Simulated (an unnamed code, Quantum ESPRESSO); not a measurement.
# Band edges of 1T-HfSSe, 1 layer under strain, part 2 of 2

How do the band edges of 1T-HfSSe, 1 layer move against the vacuum when the sheet is stretched?

Quantum ESPRESSO 7.5; plane-wave DFT, PBE, GBRV ultrasoft pseudopotentials; geometry by the unnamed code with PAW datasets.

So far: Starting point; Geometry from the unnamed code.

## 3. Running the series

Under ESM bc1 levels count from the vacuum, or from the mean of the two vacuum levels where the sheet has a dipole, so band edges at unlike strains can be compared.

Level of this step: plane-wave DFT, PBE, GBRV ultrasoft pseudopotentials (Quantum ESPRESSO 7.5).

File run.py:

```python
import json
import numpy as np
from ase import Atoms
from ase.calculators.espresso import Espresso, EspressoProfile

profile = EspressoProfile(command='mpirun -n 2 pw.x -nk 2', pseudo_dir='../pseudo')
pseudopotentials = {'Hf': 'hf_pbe_v1.uspp.F.UPF', 'S': 's_pbe_v1.4.uspp.F.UPF', 'Se': 'se_pbe_v1.uspp.F.UPF'}
system = {'ecutwfc': 40, 'ecutrho': 200, 'occupations': 'smearing', 'smearing': 'fd', 'degauss': 0.002}


def calculator(name, kpts, **extra):
    data = dict(control=dict(tprnfor=True, verbosity='high', disk_io='none'),
                system=system | extra,
                electrons=dict(conv_thr=1e-09, mixing_beta=0.4, mixing_mode='plain',
                               electron_maxstep=100))
    return Espresso(profile=profile, directory=name, pseudopotentials=pseudopotentials, kpts=kpts, input_data=data)


def centre(atoms):
    z = atoms.positions[:, 2]
    atoms.positions[:, 2] -= (z.max() + z.min()) / 2  # ESM wants the slab about z = 0
    return atoms

sheet = Atoms(
    ['Se', 'Hf', 'S'],
    scaled_positions=[
        [0.6666666667, 0.3333333333, 0.4178634550],
        [0.0000000000, 0.0000000000, 0.5064991337],
        [0.3333333333, 0.6666666667, 0.5822462309]],
    cell=[
        [3.710989394033, 0.000000000000, 0.000000000000],
        [-1.855494697016, 3.213811088407, 0.000000000000],
        [0.000000000000, 0.000000000000, 18.362121575200]],
    pbc=True)

rows = []
for strain in [-0.03, -0.015, 0.0, 0.015, 0.03]:
    atoms = sheet.copy()
    atoms.set_cell(sheet.cell.array * [[1 + strain], [1 + strain], [1]], scale_atoms=True)
    atoms = centre(atoms)
    atoms.calc = calculator(f's{strain:+.3f}', (12, 12, 1), assume_isolated='esm', esm_bc='bc1', nbnd=16)
    energy = atoms.get_potential_energy()
    levels = np.array([atoms.calc.get_eigenvalues(kpt=i) for i in range(len(atoms.calc.get_ibz_k_points()))])
    top, bottom = levels[:, 11].max(), levels[:, 12].min()
    direct = (levels[:, 12] - levels[:, 11]).min()
    rows.append([strain, energy, top, bottom, direct])
    print(f'strain {strain:+.3f}: E = {energy:.5f} eV, valence top {top:.3f}, conduction bottom {bottom:.3f}, '
          f'gap {bottom - top:.3f}, least direct gap {direct:.3f} eV')

x, energy, top, bottom, direct = np.array(rows).T
area = np.linalg.norm(np.cross(*sheet.cell[:2]))
stiffness = np.polyfit(x, energy, 2)[0] / area * 16.0218  # C11 + C12, heights clamped
print(f'valence and conduction edges move by {np.polyfit(x, top, 1)[0]:.2f} and {np.polyfit(x, bottom, 1)[0]:.2f} eV per unit biaxial strain')
print(f'C11 + C12 with clamped heights: {stiffness:.1f} N/m')
json.dump(dict(rows=rows, stiffness=stiffness), open('result.json', 'w'))
```

Launch:

```sh
> OMP_NUM_THREADS=1 python run.py
```

The log of the run:

```text
strain -0.030: E = -3088.24772 eV, valence top -5.567, conduction bottom -4.985, gap 0.582, least direct gap 1.570 eV
strain -0.015: E = -3088.31712 eV, valence top -5.704, conduction bottom -4.974, gap 0.731, least direct gap 1.616 eV
strain +0.000: E = -3088.33868 eV, valence top -5.829, conduction bottom -4.967, gap 0.862, least direct gap 1.654 eV
strain +0.015: E = -3088.31703 eV, valence top -5.943, conduction bottom -4.965, gap 0.978, least direct gap 1.685 eV
strain +0.030: E = -3088.25609 eV, valence top -6.045, conduction bottom -4.966, gap 1.080, least direct gap 1.711 eV
valence and conduction edges move by -7.97 and 0.32 eV per unit biaxial strain
C11 + C12 with clamped heights: 129.6 N/m
```

The input that ASE wrote for the first run, and its log:

```
&CONTROL
   verbosity        = 'high'
   tprnfor          = .true.
   disk_io          = 'none'
   pseudo_dir       = '../pseudo'
/
&SYSTEM
   nbnd             = 16
   ecutwfc          = 40
   ecutrho          = 200
   occupations      = 'smearing'
   degauss          = 0.002
   smearing         = 'fd'
   assume_isolated  = 'esm'
   esm_bc           = 'bc1'
   ntyp             = 3
   nat              = 3
   ibrav            = 0
/
&ELECTRONS
   electron_maxstep = 100
   conv_thr         = 1e-09
   mixing_mode      = 'plain'
   mixing_beta      = 0.4
/
&IONS
/
&CELL
/
&FCP
/
&RISM
/
ATOMIC_SPECIES
Se 78.971 se_pbe_v1.uspp.F.UPF
Hf 178.49 hf_pbe_v1.uspp.F.UPF
S 32.06 s_pbe_v1.4.uspp.F.UPF

K_POINTS automatic
12 12 1  0 0 0

CELL_PARAMETERS angstrom
3.59965971221201 0.00000000000000 0.00000000000000
-1.79982985610552 3.11739675575479 0.00000000000000
0.00000000000000 0.00000000000000 18.36212157520000

ATOMIC_POSITIONS angstrom
Se 1.7998298563 1.0391322518 -1.5092082580  
Hf 0.0000000000 0.0000000000 0.1183308502  
S -0.0000000002 2.0782645039 1.5092082580
```

```text
Program PWSCF v.7.5 starts
[citation notice left out]

     Parallel version (MPI & OpenMP), running on       2 processor cores
     Number of MPI processes:                 2
     Threads/MPI process:                     1

     MPI processes distributed on     1 nodes
[... 1 line left out ...]

Warning: card &CELL ignored
Warning: card &FCP ignored
Warning: card &RISM ignored

     Current dimensions of program PWSCF are:
     Max number of different atomic species (ntypx) = 10
     Max number of k-points (npk) =  40000
     Max angular momentum in pseudopotentials (lmaxx) =  4
     Message from routine setup:
     using ibrav=0 with symmetry is DISCOURAGED, use correct ibrav instead

     K-points division:     npool     =       2
     Subspace diagonalization in iterative solution of the eigenvalue problem:
     a serial algorithm will be used

     G-vector sticks info
     --------------------
     sticks:   dense  smooth     PW     G-vecs:    dense   smooth      PW
     Sum         649     511    151                66625    47617    7859

     Using Slab Decomposition

     bravais-lattice index     =            0
     lattice parameter (alat)  =       6.8024  a.u.
     unit-cell volume          =    1390.5064 (a.u.)^3
     number of atoms/cell      =            3
     number of atomic types    =            3
     number of electrons       =        24.00
     number of Kohn-Sham states=           16
     kinetic-energy cutoff     =      40.0000  Ry
     charge density cutoff     =     200.0000  Ry
     scf convergence threshold =      1.0E-09
     mixing beta               =       0.4000
     number of iterations used =            8  plain     mixing
     Exchange-correlation=  SLA  PW   PBX  PBC
                           (   1   4   3   4   0   0   0)

     Effective Screening Medium Method
     =================================
     Boundary Conditions: Vacuum-Slab-Vacuum
     total charge in unit cell        =   0.0000
     grid points for fit at edges     =        4

[... 10 lines left out ...]
     PseudoPot. # 1 for Se read from file:
     ../pseudo/se_pbe_v1.uspp.F.UPF
     Pseudo is Ultrasoft + core correction, Zval =  6.0
     Generated by new atomic code, or converted to UPF format
     Using radial grid of  877 points,  6 beta functions with:
                l(1) =   0
                l(2) =   0
                l(3) =   1
                l(4) =   1
                l(5) =   2
                l(6) =   2
     Q(r) pseudized with  8 coefficients,  rinner =    1.300   1.300   1.300
                                                       1.300   1.300

     PseudoPot. # 2 for Hf read from file:
     ../pseudo/hf_pbe_v1.uspp.F.UPF
     Pseudo is Ultrasoft + core correction, Zval = 12.0
     Generated by new atomic code, or converted to UPF format
     Using radial grid of  921 points,  8 beta functions with:
                l(1) =   0
                l(2) =   0
[... 630 lines left out ...]

     End of self-consistent calculation

          k = 0.0000 0.0000 0.0000 (  5901 PWs)   bands (ev):

   -67.8543 -36.5522 -36.4451 -36.4451 -19.1896 -17.8581 -10.3827  -8.5940
    -8.5940  -7.0783  -5.5672  -5.5672  -3.9967  -3.9967  -3.4435  -1.3163

     occupation numbers
     1.0000   1.0000   1.0000   1.0000   1.0000   1.0000   1.0000   1.0000
     1.0000   1.0000   1.0000   1.0000   0.0000   0.0000   0.0000   0.0000

[... 108 lines left out ...]

     the Fermi energy is    -5.2859 ev

!    total energy              =    -226.98204038 Ry
     estimated scf accuracy    <          8.7E-11 Ry
     smearing contrib. (-TS)   =      -0.00000004 Ry
     internal energy E=F+TS    =    -226.98204034 Ry

     The total energy is F=E-TS. E is the sum of the following terms:
     one-electron contribution =     446.80145691 Ry
     hartree contribution      =    -227.12062962 Ry
     xc contribution           =    -114.01742386 Ry
     ewald contribution        =    -332.64544376 Ry

     convergence has been achieved in  32 iterations

     negative rho (up, down):  1.115E-01 0.000E+00

     Forces acting on atoms (cartesian axes, Ry/au):

     atom    1 type  1   force =     0.00000000    0.00000000   -0.02170321
     atom    2 type  2   force =     0.00000000    0.00000000   -0.00198422
     atom    3 type  3   force =     0.00000000    0.00000000    0.02376857
     The non-local contrib.  to forces
     atom    1 type  1   force =     0.00000000    0.00000000    0.18914094
     atom    2 type  2   force =     0.00000000   -0.00000000    0.03400278
     atom    3 type  3   force =     0.00000000    0.00000000   -0.06959799
     The ionic contribution  to forces
     atom    1 type  1   force =    -0.00000000    0.00000000  -31.59437589
     atom    2 type  2   force =    -0.00000000   -0.00000000    1.15137993
     atom    3 type  3   force =     0.00000000   -0.00000000   30.44299595
     The local contribution  to forces
     atom    1 type  1   force =    -0.00000000    0.00000000   31.40020507
     atom    2 type  2   force =     0.00000000    0.00000000   -1.19482171
     atom    3 type  3   force =     0.00000000   -0.00000000  -30.35254906
     The core correction contribution to forces
     atom    1 type  1   force =     0.00000000   -0.00000000   -0.01669751
     atom    2 type  2   force =    -0.00000000    0.00000000    0.00742034
     atom    3 type  3   force =    -0.00000000    0.00000000    0.00290367
     The Hubbard contrib.    to forces
     atom    1 type  1   force =     0.00000000    0.00000000    0.00000000
     atom    2 type  2   force =     0.00000000    0.00000000    0.00000000
     atom    3 type  3   force =     0.00000000    0.00000000    0.00000000
     The SCF correction term to forces
     atom    1 type  1   force =     0.00000000   -0.00000000    0.00002418
     atom    2 type  2   force =     0.00000000    0.00000000    0.00003442
     atom    3 type  3   force =    -0.00000000    0.00000000    0.00001599

     Total force =     0.032248     Total SCF correction =     0.000045
     Message from routine punch:
     Nothing written, as per user request (disk_io='none')

[... 1 line left out ...]

[... 1 line left out ...]

[... 1 line left out ...]

[... 3 lines left out ...]

[... 1 line left out ...]

[... 2 lines left out ...]

[... 1 line left out ...]

[... 1 line left out ...]

=------------------------------------------------------------------------------=
   JOB DONE.
=------------------------------------------------------------------------------=
```

Numbers from this step:

- biaxial stiffness: 129.6 N/m

Table of band edge from the vacuum level by biaxial strain:

```
biaxial strain (%)  valence top (eV)  conduction bottom (eV)
             -3.00             -5.57                   -4.99
             -1.50             -5.70                   -4.97
              0.00             -5.83                   -4.97
              1.50             -5.94                   -4.96
              3.00             -6.05                   -4.97
```

Table of gap by biaxial strain:

```
biaxial strain (%)  on the mesh (eV)  least direct (eV)
             -3.00             0.582               1.57
             -1.50             0.731               1.62
              0.00             0.862               1.65
              1.50             0.978               1.69
              3.00              1.08               1.71
```

Table of energy over the lowest by biaxial strain:

```
biaxial strain (%)  energy over the lowest (meV)
             -3.00                          91.0
             -1.50                          21.6
              0.00                             0
              1.50                          21.7
              3.00                          82.6
```

## 4. The script: RPBE, GBRV ultrasoft

Level of this step: plane-wave DFT, RPBE, GBRV ultrasoft pseudopotentials made under PBE (Quantum ESPRESSO 7.5). input_dft overrides the functional of the files.

run.py is the input of step 3 with these lines changed:

```diff
@@ -7,3 +7,3 @@
 pseudopotentials = {'Hf': 'hf_pbe_v1.uspp.F.UPF', 'S': 's_pbe_v1.4.uspp.F.UPF', 'Se': 'se_pbe_v1.uspp.F.UPF'}
-system = {'ecutwfc': 40, 'ecutrho': 200, 'occupations': 'smearing', 'smearing': 'fd', 'degauss': 0.002}
+system = {'ecutwfc': 40, 'ecutrho': 200, 'input_dft': 'rpbe', 'occupations': 'smearing', 'smearing': 'fd', 'degauss': 0.002}
```

Launch:

```sh
> OMP_NUM_THREADS=1 python run.py
```

The log of the run:

```text
strain -0.030: E = -3090.76491 eV, valence top -5.506, conduction bottom -4.863, gap 0.643, least direct gap 1.634 eV
strain -0.015: E = -3090.86408 eV, valence top -5.644, conduction bottom -4.850, gap 0.795, least direct gap 1.681 eV
strain +0.000: E = -3090.91473 eV, valence top -5.770, conduction bottom -4.841, gap 0.929, least direct gap 1.720 eV
strain +0.015: E = -3090.92126 eV, valence top -5.885, conduction bottom -4.837, gap 1.048, least direct gap 1.753 eV
strain +0.030: E = -3090.88754 eV, valence top -5.988, conduction bottom -4.837, gap 1.151, least direct gap 1.779 eV
valence and conduction edges move by -8.03 and 0.43 eV per unit biaxial strain
C11 + C12 with clamped heights: 132.2 N/m
```

Read from the output:

```
biaxial stiffness : 132.2 N/m
```

Table of band edge from the vacuum level by biaxial strain:

```
biaxial strain (%)  valence top (eV)  conduction bottom (eV)
             -3.00             -5.51                   -4.86
             -1.50             -5.64                   -4.85
              0.00             -5.77                   -4.84
              1.50             -5.88                   -4.84
              3.00             -5.99                   -4.84
```

Table of gap by biaxial strain:

```
biaxial strain (%)  on the mesh (eV)  least direct (eV)
             -3.00             0.643               1.63
             -1.50             0.795               1.68
              0.00             0.929               1.72
              1.50              1.05               1.75
              3.00              1.15               1.78
```

Energy over the lowest against biaxial strain:

```
biaxial strain (%)  energy over the lowest (meV)
             -3.00                           156
             -1.50                          57.2
              0.00                          6.53
              1.50                             0
              3.00                          33.7
```

## 5. By hand

Under equal strain ε in the plane, E = A (C11 + C12) ε². From the points at ±1.5 %: d²E/dε² = (21.57 + 21.65 − 2 × 0.00) meV / 0.015² = 192 eV, and 192/(2 × 11.926 Å²) × 16.02 = 129 N/m.

## 6. Outcome

| Item | Value |
| --- | --- |
| C11 + C12, heights clamped, PBE, GBRV ultrasoft | 130 N/m |
| gap on the mesh at zero strain, PBE, GBRV ultrasoft | 0.86 eV |
| valence top below the vacuum at zero strain, PBE, GBRV ultrasoft | 5.83 eV |
| shift of the valence top per unit biaxial strain, PBE, GBRV ultrasoft | -8.0 eV |
| shift of the conduction bottom per unit biaxial strain, PBE, GBRV ultrasoft | 0.3 eV |
| C11 + C12, heights clamped, RPBE, GBRV ultrasoft (made under PBE) | 132 N/m |
| gap on the mesh at zero strain, RPBE, GBRV ultrasoft (made under PBE) | 0.93 eV |
| valence top below the vacuum at zero strain, RPBE, GBRV ultrasoft (made under PBE) | 5.77 eV |
| shift of the valence top per unit biaxial strain, RPBE, GBRV ultrasoft (made under PBE) | -8.0 eV |
| shift of the conduction bottom per unit biaxial strain, RPBE, GBRV ultrasoft (made under PBE) | 0.4 eV |

**Reading.** The sheet's biaxial stiffness comes to 130 N/m and its gap at zero strain to 0.86 eV (PBE, GBRV ultrasoft). From −3 % to +3 % the gap on the mesh goes from 0.58 to 1.08 eV; it is indirect at every strain. Heights are clamped under strain, which makes a sheet with several atomic planes too stiff. Zero strain is the PBE cell; under RPBE the energy is lowest near +1.0 %, so its stiffness is taken away from its own minimum. Semilocal gaps are too small. Spin-orbit coupling is left out; depending on the atoms that carry the levels of interest, it can split and shift them by tenths of an eV to an eV or more.

[Logs are printed without paths, hosts, clocks, repeated set-up lines and the standing remarks that a program may print on its own settings, such as how far it seeks lower states.]

[Hosts, paths, dates, database ids (printed as entryN), source tags and the programs' standing remarks are cut or masked in the printed files.]

[Maps of the electrostatic potential energy from the unnamed code leave out the sawtooth potential of an applied field or a dipole correction, so their vacuum need not be flat; planar profiles and work functions include it.]
